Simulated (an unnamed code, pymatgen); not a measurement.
## From a powder pattern to the unit cell

Radiation: neutrons of λ = 1.1545 Å. One phase. It contains Y, As and Al. Its calculated density is 4.61 g/cm³.

Simulated with pymatgen: kinematic powder neutron diffraction, constant wavelength, bound coherent scattering lengths of natural elements, Lorentz factor 1/(sin² θ cos θ), nuclear scattering alone; isotropic B of 0.24 Å² (Y), 0.3 Å² (As) and 0.38 Å² (Al). In this Laue class inequivalent planes fall at the same angle; a line is named by one strong member, which may differ between radiations. Listed are lines of intensity 0.1 or more between 0° and 45°.

| 2θ (°) | I |
| --- | --- |
| 10.761 | 3.1 |
| 17.241 | 2.0 |
| 20.367 | 76.9 |
| 21.619 | 6.8 |
| 27.783 | 80.5 |
| 30.095 | 100.0 |
| 32.047 | 2.2 |
| 32.677 | 13.5 |
| 34.889 | 0.5 |
| 36.614 | 24.6 |
| 37.175 | 17.2 |
| 37.359 | 13.9 |
| 41.417 | 37.4 |
| 44.059 | 6.3 |

**Task.** Index the lines, give the cell and say what the absences tell of the space group.

A cell with hexagonal axes accounts for every line: 1/d² = 4(h² + hk + k²)/(3a²) + l²/c². Least squares over the listed lines gives 4/(3a²) = 0.067426 and 1/c² = 0.026388 Å⁻².

| 2θ (°) | 1/d² obs | hkl | 1/d² calc |
| --- | --- | --- | --- |
| 10.761 | 0.02639 | 001 | 0.02639 |
| 17.241 | 0.06742 | 100 | 0.06743 |
| 20.367 | 0.09381 | 011 | 0.09381 |
| 21.619 | 0.10556 | 002 | 0.10555 |
| 27.783 | 0.17298 | 012 | 0.17298 |
| 30.095 | 0.20228 | 110 | 0.20228 |
| 32.047 | 0.22866 | 111 | 0.22866 |
| 32.677 | 0.23749 | 003 | 0.23749 |
| 34.889 | 0.26970 | 200 | 0.26970 |
| 36.614 | 0.29610 | 201 | 0.29609 |
| 37.175 | 0.30492 | 103 | 0.30492 |
| 37.359 | 0.30783 | 112 | 0.30783 |
| 41.417 | 0.37526 | 202 | 0.37525 |
| 44.059 | 0.42221 | 004 | 0.42221 |

Cell: a = 4.4469 Å, c = 6.1560 Å; volume 105.4 Å³.

In the true structure no condition holds for general hkl: the lattice is primitive. The space group sets no further condition on zones or rows. Absences alone leave P3, P-3, P312, P321, P3m1, P31m, P-31m, P-3m1, P6, P-6, P6/m, P622, P6mm, P-6m2, P-62m and P6/mmm; intensities must choose among them.

The cell's mass is ρV/1.6605 = 293 u, which 1 × YAl2As2 (292.71 u each) matches.

The structure behind the pattern is YAl₂As₂ in P-3m1 (no. 164):

```csv
site,atom,x,y,z
1a,Y,0,0,0
2d,As,2/3,1/3,0.7310
2d,Al,2/3,1/3,0.3251
```

A made-up structure: cell and coordinates come from a r2SCAN relaxation of a made-up starting structure.

Measured cost of the runs behind these results (YAl2As2), all on 4 threads of Arm Neoverse V2, shared host:

| program | run | level | atoms | k-mesh | cutoff | wall time |
| --- | --- | --- | --- | --- | --- | --- |
| pymatgen | neutron powder pattern | – | – | – | – | 1.1 s |
| unnamed code | cell relaxation | r2SCAN | 5 | 7×7×4 | 500 eV | 29 s |

[Logs are printed without paths, hosts, clocks, repeated set-up lines and the standing remarks that a program may print on its own settings, such as how far it seeks lower states.]

[A formula made up here can match a known compound.]
